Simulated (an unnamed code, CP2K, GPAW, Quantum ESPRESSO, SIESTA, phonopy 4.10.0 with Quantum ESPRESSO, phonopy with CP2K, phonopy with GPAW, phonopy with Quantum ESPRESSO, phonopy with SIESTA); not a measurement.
# KSrCl3 (Pm-3m): modes at Γ in several programs, part 2 of 4

Is this structure of KSrCl3 (Pm-3m) stable at the zone centre, and do the programs agree?

unnamed code; DFT PBEsol, scalar-relativistic, plane waves, PAW (first level; the others are named where they enter).

So far. Step 4 (Relaxing the cell and atoms): Little changed from the start: no atom moved by 0.005 Å and no cell edge by 0.1 %. Step 5 (Tight relaxation): The pressure is down to 4.9e-5 GPa, small enough for phonons.

The structure was built from a prototype and need not be the compound's stable phase.

### Step 6. Linear response in the unnamed code

Linear response needs no supercell and no finite shift, so it serves as the reference. The response to a field is asked too, for the Born charges and infrared strengths.

File input.yaml:

```yaml
crystal:
  lattice:
    - [5.5843967303, 0.0, 0.0]
    - [0.0, 5.5843967303, 0.0]
    - [0.0, 0.0, 5.5843967303]
  atoms:
    - { symbol: K, position: [0.0, 0.0, 0.0] }
    - { symbol: Sr, position: [0.5, 0.5, 0.5] }
    - { symbol: Cl, position: [0.5, 0.5, 0.0] }
    - { symbol: Cl, position: [0.5, 0.0, 0.5] }
    - { symbol: Cl, position: [0.0, 0.5, 0.5] }
kpoints:
  mp_grid: { grid: [4, 4, 4] }
hamiltonian:
  xc: pbesol
scf:
  occupations: { method: fixed }
output:
  eigenvalues: true
phonons:
  method: dfpt
  dielectric: true
  rigid_motions: translations
```

Started as:

```bash
$ dft run input.yaml --threads 2 --pin off --max-ram 5120MiB --backend cpu --events-out ev --progress --plain --runs-dir out
```

Numbers of over 12 decimals in the logs are rounded to 6 here.

Output:

```text
[...]
Crystal: 5 atoms, lattice volume = 174.152 Å³
Basis set: ecut = 420 eV, 3407 PW (Γ), exchange–correlation on 80×80×80 points (8 copies of the dense FFT grid, shifted against one another)
Bands: 25, of which v1, the nominal top of the filled ones, is band 20 counted from 1 (19 counted from 0)
Symmetry: 48 space group operations
k-points: 30 of 64 (irreducible under 2 space group operations, time reversal used)
[...]
SCF iter   1: F=—  HF=-8201.567302 eV  |F-HF|=—  |Δ(HF+E_count)|=         —  Δρ=2.91e-3  dr2=2.15e-2  ethr=1.77e-3  ⟨swp⟩=6.1  Hψ=3767  notcnv=0  defer=69
[...]
SCF iter   8: F=-8201.561827 eV  HF=-8201.561827 eV  |F-HF|=1.82e-12  |Δ(HF+E_count)|=  2.04e-10  Δρ=3.79e-8  dr2=2.52e-12  ethr=1.00e-12  ⟨swp⟩=6.1  Hψ=3532  notcnv=0
SCF 1 converged in 8 iterations: F = -8201.561827 eV  dr2 = 2.52e-12
[...]
DFPT response loops at Γ: preconditioner auto → none (the input reference at scf.mixing.eps_inf says where Resta's filter doesn't serve); β = 0.50; Broyden in place of MSR1
── the response to a field inside a basis, on 4×4×4 k-points: an SCF that follows is theirs, and a resumed run solves both again ──
Bands: 21, of which v1, the nominal top of the filled ones, is band 20 counted from 1 (19 counted from 0)
k-points: 4 of 64
[...]
Eigensolver: Dense (4 Hₖ)
SCF iter   1: F=—  HF=-8201.555427 eV  |F-HF|=—  |Δ(HF+E_count)|=         —  Δρ=9.09e-5  dr2=2.77e-6  ethr=1.00e-1
[...]
SCF iter   3: F=-8201.555430 eV  HF=-8201.555430 eV  |F-HF|=8.15e-10  |Δ(HF+E_count)|=   1.08e-6  Δρ=1.22e-6  dr2=2.51e-9  ethr=1.99e-9
SCF 1 converged in 3 iterations: F = -8201.555430 eV  dr2 = 2.51e-9
[...]
SCF converged after 8 iterations
Free energy (F): -8201.561827 eV
[...]
Internal energy: -8201.561827 eV  (E = F + TS)
E sigma→0 (E₀):  -8201.561827 eV
Fermi energy:    0.786885 eV
[...]
--- Band table (eV; the first three rows and the last of 30) ---
  k-point 0: bands = [... 16 lower, 0.3460, 0.5737, 0.5737, 0.5737, 5.2471, 6.7535, 6.7535, 6.7535, ... 1 higher]
  k-point 1: bands = [... 16 lower, 0.2402, 0.2922, 0.5269, 0.5269, 5.8082, 6.8604, 7.2698, 7.2698, ... 1 higher]
  k-point 2: bands = [... 16 lower, 0.0625, 0.2402, 0.5030, 0.5030, 6.9002, 6.9871, 7.1330, 7.9915, ... 1 higher]
  k-point 29: bands = [... 16 lower, -0.5876, 0.7869, 0.7869, 0.7869, 6.8585, 8.0460, 8.0460, 8.0460, ... 1 higher]
--- Phonons (Γ-DFPT): 4 representative perturbations + reference, on 30 of 64 k-points (Σ response iterations 12) ---
  k mesh reduced under 2 symmetry operations, with k and −k counted as one. Each operation leaves every solved perturbation unchanged. A smaller set is not considered because the run solves the response to a homogeneous field
  ASR residual: 1.119e-4 → 0.000e0 eV/Å²; symmetrization residual: 7.496e-6 eV/Å²
  ASR residual per site (eV/Å²): 2.91e-5 1.12e-4 5.96e-5 5.96e-5 5.96e-5
  Γ frequencies (cm⁻¹): -65.75 -65.75 -65.75 -33.55 -33.55 -33.55 0.00 0.00 0.00 75.98 75.98 75.98 250.12 250.12 250.12
  ε∞ (high-frequency dielectric tensor):
        2.457967     0.000000     0.000000
        0.000000     2.457967     0.000000
        0.000000     0.000000     2.457967
  softest optical mode at Γ: -65.75 cm⁻¹; the repairs (sum rule, projections) moved no ω² at Γ by more than (1.15 cm⁻¹)²
  Born effective charges Z* (e; rows j = field, columns β = displacement):
    site 0:
         1.27131    0.00000    0.00000
        -0.00000    1.27131    0.00000
         0.00000    0.00000    1.27131
    site 1:
         2.38177    0.00000    0.00000
        -0.00000    2.38177    0.00000
         0.00000    0.00000    2.38177
    site 2:
        -0.86637    0.00000    0.00000
        -0.00000   -0.86637    0.00000
         0.00000    0.00000   -1.92033
    site 3:
        -0.86637    0.00000   -0.00000
         0.00000   -1.92033   -0.00000
         0.00000    0.00000   -0.86637
    site 4:
        -1.92033   -0.00000    0.00000
        -0.00000   -0.86637    0.00000
         0.00000    0.00000   -0.86637
  Z* charge neutrality: 1.360e-2 e pre-enforcement
  solved inside a basis spanned on kpoints, on 4×4×4 k-points, its susceptibility summed on 8×8×8: ε∞ is read to err by 6.3e-3, Z* by 1.7e-2 e (field_mesh: kpoints solves on kpoints); Z* is corrected for what the basis lacks
  optical modes at Γ without the LO–TO term, one row a degenerate level:
      ω (cm⁻¹)  modes    IR ((D/Å)²/amu)
        -65.75      3             6.0080
        -33.55      3             0.0000
         75.98      3             0.8887
        250.12      3            10.5761
  optical modes at Γ + LO–TO along q̂ = [1.0000, 0.0000, 0.0000]:
      ω (cm⁻¹)  modes    IR ((D/Å)²/amu)
        -65.75      2             4.0053
        -33.55      3             0.0000
         41.42      1             0.5454
         75.98      2             0.5925
         92.09      1             0.7477
        250.12      2             7.0507
        287.81      1             4.5312
  optical modes at Γ + LO–TO along q̂ = [0.0000, 1.0000, 0.0000]:
      ω (cm⁻¹)  modes    IR ((D/Å)²/amu)
        -65.75      2             4.0053
        -33.55      3             0.0000
         41.42      1             0.5454
         75.98      2             0.5925
         92.09      1             0.7477
        250.12      2             7.0507
        287.81      1             4.5312
  optical modes at Γ + LO–TO along q̂ = [0.0000, 0.0000, 1.0000]:
      ω (cm⁻¹)  modes    IR ((D/Å)²/amu)
        -65.75      2             4.0053
        -33.55      3             0.0000
         41.42      1             0.5454
         75.98      2             0.5925
         92.09      1             0.7477
        250.12      2             7.0507
        287.81      1             4.5312
```

Wall time 59 s (2 threads of Arm Neoverse V1, shared host); peak memory 0.9 GiB.

Worked out from the results:

* sum-rule residual before enforcement: 1.12e-4 eV/Å²
* miss of the charge sum rule: 0.01360 e
* estimated error of the dielectric tensor: 0.006270
* estimated error of the Born charges: 0.01723 e
* highest optical zone-centre mode (no LO-TO term): 250.1 cm⁻¹
* lowest optical zone-centre mode: -65.75 cm⁻¹
* mean high-frequency dielectric constant: 2.458
* largest Born charge in size (third of the trace): 2.382 e
* highest mode moved by the LO-TO term: 287.8 cm⁻¹

No LO-TO term; unit eigenvectors of the mass-weighted matrix. The modes at Γ (shares of kinetic energy by element, %) (negative means imaginary):

```csv
mode,frequency (cm⁻¹),symmetry,K %,Sr %,Cl %
1,-65.8,T1u,68,0,32
2,-65.8,T1u,68,0,32
3,-65.8,T1u,68,0,32
4,-33.5,T2u,0,0,100
5,-33.5,T2u,0,0,100
6,-33.5,T2u,0,0,100
7,0.0,T1u,17,38,46
8,0.0,T1u,17,38,46
9,0.0,T1u,17,38,46
10,76.0,T1u,15,39,45
11,76.0,T1u,15,39,45
12,76.0,T1u,15,39,45
13,250.1,T1u,0,23,77
14,250.1,T1u,0,23,77
15,250.1,T1u,0,23,77
```

Displacements in mode 2 (-65.8 cm⁻¹), the largest set to 1:
```
K1  -0.23  0.42  1.00
Sr2  0.00  0.00 -0.01
Cl3  0.12 -0.21 -0.06
Cl4  0.12 -0.02 -0.51
Cl5  0.01 -0.21 -0.51
```

Displacements in mode 10 (76.0 cm⁻¹), the largest set to 1:
```
K1   0.01 -0.78 -0.86
Sr2 -0.01  0.83  0.93
Cl3  0.01 -0.90  0.66
Cl4  0.01  0.60 -1.00
Cl5 -0.01 -0.90 -1.00
```

Transverse modes; imaginary modes left out. Lines of the infrared spectrum (strongest = 100):

```csv
position (cm⁻¹),label,"IR intensity ((D/Å)²/amu), degenerate modes summed, relative"
76,T1u,8.4
250,T1u,100
```

The lowest optical mode at Γ is imaginary, 66i cm⁻¹.

### Step 7. Forces on displaced atoms, Quantum ESPRESSO PBEsol

At the zone centre all cells move alike, so single atoms of the unit cell are moved, by 0.02 Å along the few directions that symmetry leaves unlike. Plane waves with PseudoDojo NC potentials: the basis doesn't move with the atoms and converges with the cutoff.

This step: DFT PBEsol, scalar-relativistic, plane waves, PseudoDojo norm-conserving pseudopotentials (Quantum ESPRESSO 7.5).

File forces.py:

```python
import os
import numpy as np
from ase.io import read, write
from ase.calculators.espresso import Espresso, EspressoProfile
from glob import glob

def calculator(label):
    return Espresso(profile=EspressoProfile(command='mpirun -n 2 pw.x -nk 2', pseudo_dir=os.path.abspath('pseudo')), directory=label,
                    pseudopotentials={'K': 'K.upf', 'Sr': 'Sr.upf', 'Cl': 'Cl.upf'}, kpts=(4, 4, 4),
                    input_data=dict(ecutwfc=66.0, ecutrho=264.0, occupations='smearing', smearing='gaussian', degauss=0.002, conv_thr=1e-10,
                                    mixing_beta=0.7, electron_maxstep=200, tprnfor=True, tstress=False))

forces = []
for name in sorted(glob('POSCAR-*')):
    atoms = read(name, format='vasp')
    atoms.calc = calculator(name.replace('POSCAR', 'disp'))
    forces.append(atoms.get_forces())
    print(name, 'energy', round(atoms.get_potential_energy(), 6), 'eV  largest force', round(float(abs(forces[-1]).max()), 5), 'eV/A', flush=True)
np.save('forces.npy', np.array(forces))
```

File POSCAR:

```
K  Sr Cl
 1.0000000000000000
     5.5843967302675024    0.0000000000000000    0.0000000000000000
     0.0000000000000000    5.5843967302675024    0.0000000000000000
     0.0000000000000000    0.0000000000000000    5.5843967302675024
 K   Sr  Cl 
   1   1   3
Direct
  0.0000000000000000  0.0000000000000000 -0.0000000000000000
  0.5000000000000000  0.5000000000000000  0.5000000000000000
  0.5000000000000000  0.5000000000000000  0.0000000000000000
  0.5000000000000000 -0.0000000000000000  0.5000000000000000
 -0.0000000000000000  0.5000000000000000  0.5000000000000000
```

File displace.py:

```python
import phonopy
from phonopy.interface.calculator import read_crystal_structure, write_supercells_with_displacements

cell, info = read_crystal_structure('POSCAR', interface_mode='vasp')
ph = phonopy.Phonopy(cell, supercell_matrix=[1, 1, 1], primitive_matrix='P')
ph.generate_displacements(distance=0.02)
write_supercells_with_displacements('vasp', ph.supercell, ph.supercells_with_displacements)
ph.save('phonopy_disp.yaml')
print(len(ph.supercells_with_displacements), 'displaced supercells of', len(ph.supercell), 'atoms')
```

Started as:

```bash
$ python displace.py
$ python forces.py
```

Output:

```text
POSCAR-001 energy -3093.195444 eV  largest force 0.00669 eV/A
POSCAR-002 energy -3093.19431 eV  largest force 0.10756 eV/A
POSCAR-003 energy -3093.194755 eV  largest force 0.08902 eV/A
```

The largest force components lie between 0.0067 and 0.11 eV/Å.

### Step 8. Force constants by phonopy, Quantum ESPRESSO PBEsol

Forces over shifts give the constants, symmetry fills in the rest, and the drift of the forces is removed so that the acoustic modes vanish at Γ.

File phonons.py:

```python
import numpy as np
import phonopy

ph = phonopy.load('phonopy_disp.yaml', produce_fc=False, is_nac=False)
f = np.load('forces.npy')
ph.forces = f - f.mean(axis=1, keepdims=True)
ph.produce_force_constants()
ph.symmetrize_force_constants()
ph.run_qpoints([[0, 0, 0]])
print('THz', np.round(ph.qpoints.frequencies[0], 3))
ph.set_irreps([0, 0, 0], degeneracy_tolerance=0.05)
ph.show_irreps()
```

Started as:

```bash
$ python phonons.py
```

Output:

```text
THz [-1.975 -1.975 -1.975 -1.005 -1.005 -1.005 -0.     0.     0.     2.28
  2.28   2.28   7.501  7.501  7.501]

-------------------------------
  Irreducible representations
-------------------------------
q-point: [0. 0. 0.]
Point group: m-3m
Point group at q-point: m-3m

Original rotation matrices:

     1         2         3         4         5         6
 --------  --------  --------  --------  --------  --------
  1  0  0  -1  0  0   0 -1  0   0  1  0  -1  0  0   1  0  0
  0  1  0   0 -1  0   1  0  0  -1  0  0   0 -1  0   0  1  0
  0  0  1   0  0 -1   0  0  1   0  0 -1   0  0  1   0  0 -1

     7         8         9        10        11        12
 --------  --------  --------  --------  --------  --------
  0  1  0   0 -1  0   1  0  0  -1  0  0   0 -1  0   0  1  0
 -1  0  0   1  0  0   0 -1  0   0  1  0  -1  0  0   1  0  0
  0  0  1   0  0 -1   0  0 -1   0  0  1   0  0 -1   0  0  1

    13        14        15        16        17        18
 --------  --------  --------  --------  --------  --------
 -1  0  0   1  0  0   0  1  0   0 -1  0   0  0  1   0  0 -1
  0  1  0   0 -1  0   1  0  0  -1  0  0   1  0  0  -1  0  0
  0  0 -1   0  0  1   0  0 -1   0  0  1   0  1  0   0 -1  0

    19        20        21        22        23        24
 --------  --------  --------  --------  --------  --------
  0  0  1   0  0 -1   0  0  1   0  0 -1   0  0  1   0  0 -1
  0 -1  0   0  1  0  -1  0  0   1  0  0   0  1  0   0 -1  0
  1  0  0  -1  0  0   0 -1  0   0  1  0  -1  0  0   1  0  0

    25        26        27        28        29        30
 --------  --------  --------  --------  --------  --------
  0  0 -1   0  0  1   0  0 -1   0  0  1   0  0 -1   0  0  1
  1  0  0  -1  0  0   0 -1  0   0  1  0  -1  0  0   1  0  0
  0 -1  0   0  1  0  -1  0  0   1  0  0   0  1  0   0 -1  0

    31        32        33        34        35        36
 --------  --------  --------  --------  --------  --------
  0  0 -1   0  0  1   0  1  0   0 -1  0   1  0  0  -1  0  0
[...]
37        38        39        40        41        42
 --------  --------  --------  --------  --------  --------
[...]
43        44        45        46        47        48
 --------  --------  --------  --------  --------  --------
[...]
Transformation matrix:

 1.000  0.000  0.000
 0.000  1.000  0.000
 0.000  0.000  1.000

Rotation matrices after transformation matrix:

     E         i        C4        S4       C4^2       sgh
 --------  --------  --------  --------  --------  --------
[...]
C4        S4       C4^2       sgh       C2        sgd
 --------  --------  --------  --------  --------  --------
[...]
C4^2       sgh       C2        sgd       C3        S6
 --------  --------  --------  --------  --------  --------
[...]
C2        sgd       C3        S6        C4        S4
 --------  --------  --------  --------  --------  --------
[...]
C3        S6        C2        sgd       C3        S6
 --------  --------  --------  --------  --------  --------
[...]
C4        S4        C3        S6        C4        S4
 --------  --------  --------  --------  --------  --------
[...]
0  1  0   0 -1  0   0  0  1   0  0 -1   0  0  1   0  0 -1
  1  0  0  -1  0  0   1  0  0  -1  0  0   0 -1  0   0  1  0

    C3        S6        C2        sgd       C3        S6
 --------  --------  --------  --------  --------  --------
  0 -1  0   0  1  0  -1  0  0   1  0  0   0 -1  0   0  1  0
  0  0  1   0  0 -1   0  0  1   0  0 -1   0  0 -1   0  0  1
 -1  0  0   1  0  0   0  1  0   0 -1  0   1  0  0  -1  0  0

    C2        sgd       C3        S6        C4        S4
 --------  --------  --------  --------  --------  --------
 -1  0  0   1  0  0   0  1  0   0 -1  0   1  0  0  -1  0  0
  0  0 -1   0  0  1   0  0 -1   0  0  1   0  0 -1   0  0  1
  0 -1  0   0  1  0  -1  0  0   1  0  0   0  1  0   0 -1  0

Character table:

  1 (  -1.975): T1u
    ( 3,   0.0) ( 3, 180.0) ( 1,   0.0) ( 1, 180.0) ( 1, 180.0) ( 1,   0.0)
    ( 1,   0.0) ( 1, 180.0) ( 1, 180.0) ( 1,   0.0) ( 1, 180.0) ( 1,   0.0)
    ( 1, 180.0) ( 1,   0.0) ( 1, 180.0) ( 1,   0.0) ( 0,   0.0) ( 0,   0.0)
    ( 1, 180.0) ( 1,   0.0) ( 0,   0.0) ( 0,   0.0) ( 1,   0.0) ( 1, 180.0)
    ( 0,   0.0) ( 0,   0.0) ( 1, 180.0) ( 1,   0.0) ( 0,   0.0) ( 0,   0.0)
    ( 1,   0.0) ( 1, 180.0) ( 0,   0.0) ( 0,   0.0) ( 1,   0.0) ( 1, 180.0)
    ( 0,   0.0) ( 0,   0.0) ( 1, 180.0) ( 1,   0.0) ( 0,   0.0) ( 0,   0.0)
    ( 1, 180.0) ( 1,   0.0) ( 0,   0.0) ( 0,   0.0) ( 1,   0.0) ( 1, 180.0)

  4 (  -1.005): T2u
    ( 3,   0.0) ( 3, 180.0) ( 1, 180.0) ( 1,   0.0) ( 1, 180.0) ( 1,   0.0)
    ( 1, 180.0) ( 1,   0.0) ( 1, 180.0) ( 1,   0.0) ( 1,   0.0) ( 1, 180.0)
    ( 1, 180.0) ( 1,   0.0) ( 1,   0.0) ( 1, 180.0) ( 0,   0.0) ( 0,   0.0)
    ( 1,   0.0) ( 1, 180.0) ( 0,   0.0) ( 0,   0.0) ( 1, 180.0) ( 1,   0.0)
    ( 0,   0.0) ( 0,   0.0) ( 1,   0.0) ( 1, 180.0) ( 0,   0.0) ( 0,   0.0)
    ( 1, 180.0) ( 1,   0.0) ( 0,   0.0) ( 0,   0.0) ( 1, 180.0) ( 1,   0.0)
    ( 0,   0.0) ( 0,   0.0) ( 1,   0.0) ( 1, 180.0) ( 0,   0.0) ( 0,   0.0)
    ( 1,   0.0) ( 1, 180.0) ( 0,   0.0) ( 0,   0.0) ( 1, 180.0) ( 1,   0.0)

  7 (  -0.000): T1u
[...]
10 (   2.280): T1u
[...]
13 (   7.501): T1u
    ( 3,   0.0) ( 3, 180.0) ( 1,   0.0) ( 1, 180.0) ( 1, 180.0) ( 1,   0.0)
    ( 1,   0.0) ( 1, 180.0) ( 1, 180.0) ( 1,   0.0) ( 1, 180.0) ( 1,   0.0)
    ( 1, 180.0) ( 1,   0.0) ( 1, 180.0) ( 1,   0.0) ( 0,   0.0) ( 0,   0.0)
    ( 1, 180.0) ( 1,   0.0) ( 0,   0.0) ( 0,   0.0) ( 1,   0.0) ( 1, 180.0)
    ( 0,   0.0) ( 0,   0.0) ( 1, 180.0) ( 1,   0.0) ( 0,   0.0) ( 0,   0.0)
    ( 1,   0.0) ( 1, 180.0) ( 0,   0.0) ( 0,   0.0) ( 1,   0.0) ( 1, 180.0)
    ( 0,   0.0) ( 0,   0.0) ( 1, 180.0) ( 1,   0.0) ( 0,   0.0) ( 0,   0.0)
    ( 1, 180.0) ( 1,   0.0) ( 0,   0.0) ( 0,   0.0) ( 1,   0.0) ( 1, 180.0)
```

Numbers from this step:

- highest optical zone-centre mode (no LO-TO term): 250.2 cm⁻¹
- lowest optical zone-centre mode: -65.88 cm⁻¹

No LO-TO term; unit eigenvectors of the mass-weighted matrix. The modes at Γ (shares of kinetic energy by element, %) (negative means imaginary):

```csv
mode,frequency (cm⁻¹),symmetry,K %,Sr %,Cl %
1,-65.9,T1u,68,0,32
2,-65.9,T1u,68,0,32
3,-65.9,T1u,68,0,32
4,-33.5,T2u,0,0,100
5,-33.5,T2u,0,0,100
6,-33.5,T2u,0,0,100
7,0.0,T1u,17,38,46
8,0.0,T1u,17,38,46
9,0.0,T1u,17,38,46
10,76.0,T1u,15,39,45
11,76.0,T1u,15,39,45
12,76.0,T1u,15,39,45
13,250.2,T1u,0,23,77
14,250.2,T1u,0,23,77
15,250.2,T1u,0,23,77
```

The highest optical mode goes from 250.1 cm⁻¹ in the first level to 250.2 cm⁻¹ in the same cell.

### Step 9. The two compared: unnamed-code PBEsol and Quantum ESPRESSO PBEsol PseudoDojo 66

Modes are matched by rank at each shared wavevector, so modes of unlike symmetry can be paired where their order differs.

Worked out from the results:

- root-mean-square difference: 0.08 cm⁻¹
- largest difference: 0.13 cm⁻¹

Mode numbers are those of the first run; the acoustic modes at Γ are left out. Frequencies side by side, by row:

```csv
q (reciprocal lattice),mode,unnamed-code PBEsol (cm⁻¹),Quantum ESPRESSO PBEsol PseudoDojo 66 (cm⁻¹)
0 0 0,1,-65.75,-65.88
0 0 0,2,-65.75,-65.88
0 0 0,3,-65.75,-65.88
0 0 0,4,-33.55,-33.54
0 0 0,5,-33.55,-33.54
0 0 0,6,-33.55,-33.54
0 0 0,10,75.98,76.04
0 0 0,11,75.98,76.04
0 0 0,12,75.98,76.04
0 0 0,13,250.1,250.2
0 0 0,14,250.1,250.2
0 0 0,15,250.1,250.2
```

The largest difference on the solved modes is 0.13 cm⁻¹, 0.052 % of the first level's highest frequency.

### Step 10. Relaxing the cell, GPAW LDA

A level has its own equilibrium cell, which is sought here; levels that aren't relaxed below take the first one's cell. Plane waves don't move with the atoms and converge with the cutoff; the PAW setups add fixed atomic parts.

This step: DFT LDA, scalar-relativistic, plane waves, GPAW PAW setups (GPAW 26.7.0).

File relax.py:

```python
import os
import numpy as np
from ase.io import read, write
from gpaw import GPAW, PW, FermiDirac
from ase.constraints import FixSymmetry
from ase.optimize import BFGS
from ase.filters import FrechetCellFilter

def calculator(label):
    return GPAW(mode=PW(650), xc='LDA', kpts={'size': (4, 4, 4), 'gamma': True}, occupations=FermiDirac(0.01),
                convergence={'forces': 1e-4, 'density': 1e-7}, maxiter=200, txt=label + '.txt')

atoms = read('POSCAR')
atoms.set_constraint(FixSymmetry(atoms, symprec=1e-3))
atoms.calc = calculator('relax')
opt = BFGS(FrechetCellFilter(atoms), trajectory='relax.traj')
if not opt.run(fmax=0.002, steps=80):
    raise RuntimeError('relaxation not converged')
print('cell', atoms.cell.cellpar().round(4), 'volume per atom', round(atoms.get_volume() / len(atoms), 4))
```

POSCAR is that of step 7.

Started as:

```bash
$ mpirun -n 2 gpaw python relax.py
```

Output:

```text
[clock times left out]
Step          Energy          fmax
BFGS:    0      -20.910885        0.254095
BFGS:    1      -20.913476        0.243632
BFGS:    2      -20.940225        0.018522
BFGS:    3      -20.940570        0.001192
cell [ 5.4934  5.4934  5.4934 90.     90.     90.    ] volume per atom 33.1547
cell [ 5.4934  5.4934  5.4934 90.     90.     90.    ] volume per atom 33.1547
```

The steps of the relaxation:

```csv
step,energy less that of the first step (eV),volume (Å³)
1,0.0000,174.15
2,-0.0026,173.77
3,-0.0293,165.18
4,-0.0297,165.77
```

```csv
"conventional cell, symmetrised",before,after,change
a (Å),5.584,5.493,-1.6 %
b (Å),5.584,5.493,-1.6 %
c (Å),5.584,5.493,-1.6 %
volume (Å³/atom),34.83,33.15,-4.8 %
```

The relaxed structure:

```
K Sr Cl
1.0
     5.49336    0.00000    0.00000
     0.00000    5.49336    0.00000
     0.00000    0.00000    5.49336
K Sr Cl
1 1 3
Direct
  0.00000 0.00000 0.00000
  0.50000 0.50000 0.50000
  0.50000 0.50000 0.00000
  0.50000 0.00000 0.50000
  0.00000 0.50000 0.50000
```

Worked out from the results:

* volume per atom: 33.15 Å³

Its volume is 4.8 % below that of the first level. The cutoff is raised for this step, since the stress converges more slowly than the forces and a low one would shrink the cell.

(Part 2 of 4 ends here.)

[Host names and launcher messages were left out of these logs when they were recorded.]

[Logs are printed without paths, hosts, clocks, repeated set-up lines and the standing remarks that a program may print on its own settings, such as how far it seeks lower states.]

[Hosts, paths, dates, database ids (printed as entryN), source tags and the programs' standing remarks are cut or masked in the printed files.]
